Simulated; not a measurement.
Computed results, one entry a study.

```cif
data_mgtis3
_symmetry_space_group_name_H-M 'Pm-3m'
_symmetry_Int_Tables_number 221
_cell_length_a 4.7086
_cell_length_b 4.7086
_cell_length_c 4.7086
_cell_angle_alpha 90.000
_cell_angle_beta 90.000
_cell_angle_gamma 90.000
_cell_volume 104.40
loop_
_atom_site_label
_atom_site_type_symbol
_atom_site_symmetry_multiplicity
_atom_site_Wyckoff_symbol
_atom_site_fract_x
_atom_site_fract_y
_atom_site_fract_z
_atom_site_occupancy
Mg1 Mg 1 a 0.00000 0.00000 0.00000 1
Ti1 Ti 1 b 0.50000 0.50000 0.50000 1
S1 S 3 c 0.50000 0.50000 0.00000 1
_calc_subject 'MgTiS3 (model cell, started as cubic perovskite with Ti in the octahedra): phonons and vibrational spectra'
_calc_method 'DFT PBE, scalar-relativistic, plane waves, PAW; PAW set soft_1'
_calc_program 'unnamed code'
_calc_settings_of_one_run 'cutoff 420 eV, 8×8×8 k-mesh, 4×4×4 q-mesh, Methfessel-Paxton occupations, smearing width 0.2 eV, PAW set soft 1'
_calc_cost '2 runs, 17 min in all on 4 threads of Arm Neoverse V1, shared host (the runs of this entry)'
_calc_notes 'The structure was built from a prototype and need not be the compound’s stable phase. The program’s warnings: eigensolver not converged and vibrations at or below zero. With no gap, or one that is small against the smearing, the frequencies hang on the k mesh and the smearing, most of all near Kohn anomalies. A phonon run warned that its eigensolver left some bands unconverged in a pass. The starting cell was built on a prototype and not taken from a measurement, so the phase need not exist. These are harmonic frequencies at zero temperature: anharmonic shifts, linewidths and thermal expansion are left out.'
_calc_space_group_within_0p01_a 'Pm-3m'
_calc_volume_per_atom '20.9 Å³'
_calc_electronic_character 'no gap on this mesh'
_calc_highest_optical_mode_at_the_zone_centre_no_lo_to_term '361 cm⁻¹'
_calc_lowest_optical_zone_centre_mode '-196 cm⁻¹'
_calc_lowest_mode_on_the_q_mesh_acoustic_modes_at_gamma_apart '-235 cm⁻¹'
_calc_highest_frequency_on_the_path_or_at_a_solved_wavevector '462 cm⁻¹'
_calc_imaginary_modes_on_the_4x4x4_q_mesh 'yes'
```

[Logs are printed without paths, hosts, clocks, repeated set-up lines and the standing remarks that a program may print on its own settings, such as how far it seeks lower states.]

[Hosts, paths, dates, database ids (printed as entryN), source tags and the programs' standing remarks are cut or masked in the printed files.]
